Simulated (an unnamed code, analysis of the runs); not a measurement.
## A homologous series of junctions, from chain of 1 furan ring with thiolate ends, between Au (111) faces with adatoms

Wanted: G and thermopower along the series, and a fit against length.

Calculated with the unnamed code; DFT PBE, plane waves, PAW; relaxation of a junction, electrodes held but for their tips, in the first sound run; inputs show where later runs differ.

Report form: the programs' logs are mostly left out.

### Step 1. The structure

The cell holds 83 atoms: 74 Au, 2 S, 4 C, 1 O and 2 H. Cell: a = 8.825 Å, b = 8.825 Å, c = 28.624 Å, α = 90.0°, β = 90.0°, γ = 60.0°. Electrodes: Au (111) 3x3 face with an adatom; the apex atoms were set 7.345 Å apart; the free molecule is Sc1ccc(S)o1. Regions: lower lead, 37 atoms (37 Au); bridge, 9 atoms (2 S, 4 C, 1 O and 2 H); upper lead, 37 atoms (37 Au). The structure is stacked along c, and the current runs across the ab planes.

### Step 2. Relaxation of the scattering region, 83 atoms, molecule oligofuran 1, thiolate ends, units 1

The bridge and the electrodes' tips relax, while 72 atoms stay at the lead's spacing, so that the ends still repeat as a lead.

The input, input.yaml:

```yaml
crystal:
  lattice:
    - [8.8246926292, 0.0, 0.0]
    - [4.4123463146, 7.6424079975, 0.0]
    - [0.0, 0.0, 28.6243298305]
  atoms:
    - { symbol: Au, position: [0.722222222, 0.722222222, 0.0] }
    - { symbol: Au, position: [0.722222222, 0.055555556, 0.0] }
    - { symbol: Au, position: [0.722222222, 0.388888889, 0.0] }
    - { symbol: Au, position: [0.055555556, 0.722222222, 0.0] }
    - { symbol: Au, position: [0.055555556, 0.055555556, 0.0] }
    - { symbol: Au, position: [0.055555556, 0.388888889, 0.0] }
    - { symbol: Au, position: [0.388888889, 0.722222222, 0.0] }
    - { symbol: Au, position: [0.388888889, 0.055555556, 0.0] }
[... 71 atom lines left out ...]
    - { symbol: Au, position: [0.944444444, 0.277777778, 0.916093158] }
    - { symbol: Au, position: [0.277777778, 0.611111111, 0.916093158] }
    - { symbol: Au, position: [0.277777778, 0.944444444, 0.916093158] }
    - { symbol: Au, position: [0.277777778, 0.277777778, 0.916093158] }
kpoints:
  mp_grid: { grid: [2, 2, 1] }
scf:
  occupations: { method: fermi_dirac, width: 0.1 }
hamiltonian:
  xc: pbe
relax:
  constraints:
    - { sites: [0, 1, 2, 3, 4, 5, 6, 7, 8, 9, 10, 11, 12, 13, 14, 15, 16, 17, 18, 19, 20, 21, 22, 23, 24, 25, 26, 27, 28, 29, 30, 31, 32, 33, 34, 35, 47, 48, 49, 50, 51, 52, 53, 54, 55, 56, 57, 58, 59, 60, 61, 62, 63, 64, 65, 66, 67, 68, 69, 70, 71, 72, 73, 74, 75, 76, 77, 78, 79, 80, 81, 82] }
  f_tol: 0.05
  max_steps: 35
```

The run is started by

```bash
$ dft run input.yaml --threads 16 --pin off --max-ram 61440MiB --backend cuda --events-out ev --progress --plain --runs-dir out --max-vram 78GiB
```

Elapsed: 59 s, on 1 × NVIDIA GB200 with 16 threads of Arm Neoverse V2, shared host; peak memory 1.8 GiB.

Step by step (22 of 31):

```
step  energy less that of the first step (eV)  largest force component (eV/Å)
   1                                   0.0000                          1.2946
   2                                  -0.1675                          1.1357
   4                                  -0.2736                          1.6033
   5                                  -0.3241                          0.0866
   7                                  -0.3313                          0.0556
   8                                  -0.3325                          0.0683
  10                                  -0.3356                          0.0571
  11                                  -0.3386                          0.1288
  12                                  -0.3414                          0.2515
  14                                  -0.3492                          0.2840
  15                                  -0.3521                          0.2796
  17                                  -0.3626                          0.1268
  18                                  -0.3671                          0.1201
  20                                  -0.3715                          0.1487
  21                                  -0.3752                          0.0339
  22                                  -0.3752                          0.0337
  24                                  -0.3786                          0.1159
  25                                  -0.3795                          0.1039
  27                                  -0.3811                          0.1003
  28                                  -0.3815                          0.0779
  30                                  -0.3823                          0.0405
  31                                  -0.3825                          0.0307
```

Relaxation step 4 was tried and not accepted.

The atoms that moved most (Å):

```
atom     dx     dy      dz  length
 H45  0.755  2.397  -0.096   2.515
 H46  0.764  2.372  -0.092   2.493
 C40  0.578  1.822   0.038   1.912
 C41  0.566  1.810   0.018   1.897
 C39  0.305  0.935   0.201   1.004
 C42  0.315  0.919   0.208   0.993
 S38  0.196  0.401   0.373   0.582
 O43  0.159  0.397   0.309   0.528
```

Numbers from this step:

* energy at zero smearing: -976446.3155 eV

The largest force component on a free atom ends at 0.031 eV/Å, under the limit of 0.05. The apex atoms end 7.51 Å apart, and their nearest bridge atoms lie at 2.35 Å (Au–S) and 2.32 Å (Au–S).

### Step 3. Transmission between the leads, 83 atoms, molecule oligofuran 1, thiolate ends, units 1

This step: DFT PBE, plane waves, PAW; transmission of a junction between electrodes (unnamed code).

The cell is now read as a scatterer between two semi-infinite leads, named by two sites one period apart. The scattering states in its self-consistent potential are matched to the leads' states at each energy. A mesh across the current samples the surface zone of the faces.

input.yaml: that of step 2 with these lines changed.

```diff
@@ -42,13 +42,13 @@
     - { symbol: Au, position: [0.722222222, 0.722222222, 0.251720526] }
-    - { symbol: Au, position: [0.5, 0.5, 0.329753889] }
-    - { symbol: S, position: [0.252349066, 0.500000968, 0.357537985] }
-    - { symbol: C, position: [0.297141388, 0.500001516, 0.416645791] }
-    - { symbol: C, position: [0.200590437, 0.500001566, 0.45449342] }
-    - { symbol: C, position: [0.293245673, 0.500001339, 0.49492203] }
-    - { symbol: C, position: [0.441421061, 0.500001411, 0.47954024] }
-    - { symbol: O, position: [0.443412778, 0.500001353, 0.431890871] }
-    - { symbol: S, position: [0.607751157, 0.500001485, 0.512193392] }
-    - { symbol: H, position: [0.078164366, 0.500001525, 0.453043576] }
-    - { symbol: H, position: [0.255956669, 0.500001364, 0.530888715] }
-    - { symbol: Au, position: [0.5, 0.5, 0.586339269] }
+    - { symbol: Au, position: [0.4971828757, 0.4953626622, 0.3269570085] }
+    - { symbol: S, position: [0.2483193142, 0.5524634359, 0.3705812578] }
+    - { symbol: C, position: [0.2705283178, 0.6223174602, 0.4236728002] }
+    - { symbol: C, position: [0.146906051, 0.7384079552, 0.4558084696] }
+    - { symbol: C, position: [0.2389332801, 0.7368849949, 0.4955441655] }
+    - { symbol: C, position: [0.4170265898, 0.6201971953, 0.4868149072] }
+    - { symbol: O, position: [0.4354096849, 0.5519883743, 0.4426776788] }
+    - { symbol: S, position: [0.603305079, 0.550347248, 0.5184445829] }
+    - { symbol: H, position: [0.0069233119, 0.813671008, 0.4496826809] }
+    - { symbol: H, position: [0.1873258138, 0.8103307869, 0.5276623539] }
+    - { symbol: Au, position: [0.5100985087, 0.4975901929, 0.5891574199] }
     - { symbol: Au, position: [0.277777778, 0.277777778, 0.664372632] }
@@ -90,3 +90,3 @@
 kpoints:
-  mp_grid: { grid: [2, 2, 1] }
+  mp_grid: { grid: [4, 4, 1] }
 scf:
@@ -95,6 +95,7 @@
   xc: pbe
-relax:
-  constraints:
-    - { sites: [0, 1, 2, 3, 4, 5, 6, 7, 8, 9, 10, 11, 12, 13, 14, 15, 16, 17, 18, 19, 20, 21, 22, 23, 24, 25, 26, 27, 28, 29, 30, 31, 32, 33, 34, 35, 47, 48, 49, 50, 51, 52, 53, 54, 55, 56, 57, 58, 59, 60, 61, 62, 63, 64, 65, 66, 67, 68, 69, 70, 71, 72, 73, 74, 75, 76, 77, 78, 79, 80, 81, 82] }
-  f_tol: 0.05
-  max_steps: 35
+output:
+  transmission: { leads: [[74, 0]], e_range: [-0.7, 0.7], de: 0.035, kmesh: [4, 4] }
+  dos: { projected: true, e_range: [-5, 4] }
+  write_potential: true
+  write_density: true
+  volumetric_format: npy
```

Elapsed: 2.7 min, on 1 × NVIDIA GB200 with 16 threads; peak memory 17 GiB; 20 min of CPU time.

This step gave:

* energy at zero smearing: -976448.5626 eV
* transmission at the energy nearest the Fermi level, one spin: 0.8945
* step of the lead's Hamiltonian: 24.3 meV
* conductance of the junction: 0.8585 G₀
* conductance of the bulk lead, a 3×3 cell, mean over the mesh: 7.681 G₀
* channels of the bulk lead, one spin, mean over the mesh: 7.688

The transmission, one spin by energy, zero at the Fermi level:

```
energy (eV)  transmission, one spin
     -0.700                  0.0817
     -0.630                  0.0922
     -0.560                   0.110
     -0.490                   0.143
     -0.420                   0.207
     -0.350                   0.282
     -0.315                   0.324
     -0.245                   0.428
     -0.175                   0.615
     -0.105                   0.845
     -0.035                   0.942
      0.000                   0.894
      0.035                   0.804
      0.105                   0.595
      0.175                   0.406
      0.245                   0.338
      0.315                   0.456
      0.350                   0.442
      0.420                   0.161
      0.490                  0.0891
      0.560                  0.0663
      0.630                  0.0536
      0.700                  0.0451
```

The open channels of the lead, one spin by energy, zero at the Fermi level:

```
energy (eV)  open channels of the lead, one spin
     -0.700                                 5.81
     -0.665                                 5.81
     -0.595                                 5.81
     -0.560                                 5.81
     -0.490                                 5.81
     -0.455                                 5.81
     -0.420                                 6.56
     -0.350                                 6.56
     -0.315                                 7.31
     -0.280                                 7.69
     -0.210                                 7.69
     -0.175                                 7.69
     -0.105                                 7.69
     -0.070                                 7.69
     -0.035                                 7.69
      0.000                                 7.69
      0.035                                 7.69
      0.070                                 7.56
      0.105                                 7.69
      0.175                                 7.69
      0.210                                 7.31
      0.280                                 7.31
      0.315                                 7.31
      0.350                                 7.31
      0.420                                 7.31
      0.455                                 7.31
      0.490                                 7.31
      0.560                                 7.31
      0.595                                 7.31
      0.665                                 7.31
      0.700                                 7.31
```

The planar mean of the electrostatic potential energy, less the Fermi level oscillates, so the rows of the table below give means over windows of 2.46 Å about each position, cut where the curve ends. Its maxima inside the range that stand out by 2 % of the span (Å: eV): 1.3: 0.511, 3.6: 0.921, 6.0: 0.929, 8.6: 3.01, 11.5: 4.21, 13.4: 3.03, 16.0: 4.14, 20.3: 0.887, 22.5: 0.697, 24.9: 0.605, 27.4: 0.914. Its minima: 2.4: -16.2, 4.9: -16.0, 7.3: -15.8, 9.2: 2.58, 12.8: 2.07, 14.2: 1.72, 18.9: -15.9, 21.5: -16.2, 23.9: -16.2, 26.2: -16.2.

Planar mean of the electrostatic potential energy, less the Fermi level against z; means over each step:

z (Å), planar mean of the electrostatic potential energy, less the Fermi level (eV) and a bar from the least value:
```
     1.23       -8.0 
     3.69       -8.0 
     6.15       -7.9 
     8.61       -0.9 ###################
    11.07        3.4 ##############################
    13.53        2.4 ###########################
    15.99        3.2 ##############################
    18.45       -6.3 #####
    20.91       -7.7 #
    23.37       -7.7 #
    25.83       -7.8 #
    28.29       -5.2 ########
```

By hand: the program gives 9.8627 × 10^13 S/m² over the cell's cross-section of 67.44 Å² = 6.744 × 10^-19 m², so one cell conducts 6.652 × 10^-5 S. Divided by G0 = 2e²/h = 7.748 × 10^-5 S this is 0.858 G0, a resistance of 15.0 kΩ.

The conductance is 0.858 G₀. The value hangs on where a semilocal functional puts the molecule's levels, which is known only roughly. The lead's Hamiltonian steps by 24.3 meV, which the program lets pass, though it counts in the error estimate. The largest term of the program's error estimate is 20 %, from the k-mesh.

### Step 4. Landauer integrals, 83 atoms

This step: Landauer integrals over the computed T(E), interpolated linearly between its energies (analysis of the runs above).

Conductance and thermopower are moments of T(E) over the thermal window; sliding the window along E stands for a gate that leaves T(E) rigid.

Numbers from this step:

```yaml
conductance_at_300_k_interpolated_from_t_e: 0.8559 G₀
thermopower_at_300_k: 12.06 μV/K
lorenz_number_over_l0: 0.8820
```

T(E) held rigid; rough near sharp steps of T(E). The conductance at 300 K by shift of the leads' level:

```
shift of the leads' level (eV)  conductance at 300 K (G₀)
                        -0.350                      0.285
                        -0.300                      0.351
                        -0.250                      0.436
                        -0.200                      0.554
                        -0.150                      0.695
                        -0.100                      0.824
                        -0.050                      0.888
                         0.000                      0.856
                         0.050                      0.749
                         0.100                      0.613
                         0.150                      0.483
                         0.200                      0.391
                         0.250                      0.374
                         0.300                      0.399
                         0.350                      0.367
```

T(E) held rigid; rough near sharp steps of T(E). The thermopower at 300 K by shift of the leads' level:

```
shift of the leads' level (eV)  thermopower at 300 K (μV/K)
                        -0.350                        -31.0
                        -0.300                        -31.3
                        -0.250                        -33.9
                        -0.200                        -34.2
                        -0.150                        -28.6
                        -0.100                        -17.3
                        -0.050                        -2.59
                         0.000                         12.1
                         0.050                         23.7
                         0.100                         31.6
                         0.150                         34.0
                         0.200                         21.3
                         0.250                        -2.54
                         0.300                      -0.0884
                         0.350                         30.9
```

The two levels move by half the bias each and T(E) is held rigid. Table of current from the zero-bias T(E) by bias:

```
bias (V)  current from the zero-bias T(E) (μA)
   0.000                                     0
   0.100                                  6.53
   0.200                                  12.5
   0.300                                  17.6
   0.400                                  21.7
   0.500                                  25.1
   0.600                                  28.1
   0.700                                  30.8
   0.800                                  33.0
```

By hand, Mott's formula: S = −(π²k²T/3e) d ln T/dE, and π²k²T/3e = 7.33 μV/K × eV at 300 K. The computed T is 0.924 at -0.070 eV and 0.7 at +0.070 eV, so d ln T/dE ≈ -1.98 per eV and S ≈ 14.5 μV/K, against 12.1 from the integrals.

The thermopower is 12.1 μV/K. The Lorenz ratio is 0.88, where the Wiedemann-Franz law gives 1. These values rest on a semilocal level alignment and on the mesh across the current. Moving the level by up to 0.1 eV either way gives -17 to 32 μV/K.

### Step 5. Relaxing the junction, 90 atoms, molecule oligofuran 2, thiolate ends, units 2

This step: DFT PBE, plane waves, PAW; relaxation of a junction, electrodes held but for their tips (unnamed code).

System of this step: chain of 2 furan rings with thiolate ends, between Au (111) faces with adatoms. The cell holds 90 atoms: 74 Au, 2 S, 8 C, 2 O and 4 H. Cell: a = 8.825 Å, b = 8.825 Å, c = 30.900 Å, α = 90.0°, β = 90.0°, γ = 60.0°. Electrodes: Au (111) 3x3 face with an adatom; the apex atoms were set 9.620 Å apart; the free molecule is Sc1ccc(-c2ccc(S)o2)o1. Regions: lower lead, 37 atoms (37 Au); bridge, 16 atoms (2 S, 8 C, 2 O and 4 H); upper lead, 37 atoms (37 Au). The structure is stacked along c, and the current runs across the ab planes.

The input, input.yaml:

```yaml
crystal:
  lattice:
    - [8.8246926292, 0.0, 0.0]
    - [4.4123463146, 7.6424079975, 0.0]
    - [0.0, 0.0, 30.8998134445]
  atoms:
    - { symbol: Au, position: [0.722222222, 0.722222222, 0.0] }
    - { symbol: Au, position: [0.722222222, 0.055555556, 0.0] }
    - { symbol: Au, position: [0.722222222, 0.388888889, 0.0] }
    - { symbol: Au, position: [0.055555556, 0.722222222, 0.0] }
    - { symbol: Au, position: [0.055555556, 0.055555556, 0.0] }
    - { symbol: Au, position: [0.055555556, 0.388888889, 0.0] }
    - { symbol: Au, position: [0.388888889, 0.722222222, 0.0] }
    - { symbol: Au, position: [0.388888889, 0.055555556, 0.0] }
[... 78 atom lines left out ...]
    - { symbol: Au, position: [0.944444444, 0.277777778, 0.922272116] }
    - { symbol: Au, position: [0.277777778, 0.611111111, 0.922272116] }
    - { symbol: Au, position: [0.277777778, 0.944444444, 0.922272116] }
    - { symbol: Au, position: [0.277777778, 0.277777778, 0.922272116] }
kpoints:
  mp_grid: { grid: [2, 2, 1] }
scf:
  occupations: { method: fermi_dirac, width: 0.1 }
hamiltonian:
  xc: pbe
relax:
  constraints:
    - { sites: [0, 1, 2, 3, 4, 5, 6, 7, 8, 9, 10, 11, 12, 13, 14, 15, 16, 17, 18, 19, 20, 21, 22, 23, 24, 25, 26, 27, 28, 29, 30, 31, 32, 33, 34, 35, 54, 55, 56, 57, 58, 59, 60, 61, 62, 63, 64, 65, 66, 67, 68, 69, 70, 71, 72, 73, 74, 75, 76, 77, 78, 79, 80, 81, 82, 83, 84, 85, 86, 87, 88, 89] }
  f_tol: 0.05
  max_steps: 35
```

It took 86 s on 1 × NVIDIA GB200 with 16 threads; peak memory 1.9 GiB; 4.1 min of CPU time.

The steps of the relaxation (22 of 35):

```
step  energy less that of the first step (eV)  largest force component (eV/Å)
   1                                   0.0000                          3.1659
   3                                  -1.1358                          0.9052
   4                                  -1.2683                          0.4970
   6                                  -1.4079                          0.1821
   7                                  -1.4729                          0.1902
   9                                  -1.6014                          0.2125
  11                                  -1.7079                          0.1509
  12                                  -1.7362                          0.1374
  14                                  -1.7736                          0.1609
  16                                  -1.8018                          0.1394
  17                                  -1.8162                          0.1136
  19                                  -1.8414                          0.1401
  20                                  -1.8570                          0.1371
  22                                  -1.8959                          0.1525
  24                                  -1.9414                          0.2296
  25                                  -1.9662                          0.2751
  27                                  -2.0155                          0.2499
  29                                  -2.0603                          0.1543
  30                                  -2.0755                          0.1449
  32                                  -2.0905                          0.1252
  33                                  -2.0948                          0.1164
  35                                  -2.0967                          0.0296
```

The atoms that moved most (Å):

```
atom      dx      dy      dz  length
 S38  -3.695   1.453   0.037   3.970
 H50  -2.441   2.365   1.075   3.565
 H53  -1.560  -1.733  -2.360   3.318
 C39  -2.940   1.387   0.034   3.251
 C40  -2.425   1.836   0.592   3.099
 H52  -2.330  -0.565  -1.874   3.042
 O43  -2.722   0.764  -0.519   2.875
 C46  -1.541  -1.144  -1.874   2.683
```

The largest force component on a free atom ends at 0.030 eV/Å, under the limit of 0.05. The apex atoms end 9.79 Å apart, and their nearest bridge atoms lie at 2.37 Å (Au–S) and 2.37 Å (Au–S).

[end of part 1 of 3]

[Logs are printed without paths, hosts, clocks, repeated set-up lines and the standing remarks that a program may print on its own settings, such as how far it seeks lower states.]

[Hosts, paths, dates, database ids (printed as entryN), source tags and the programs' standing remarks are cut or masked in the printed files.]
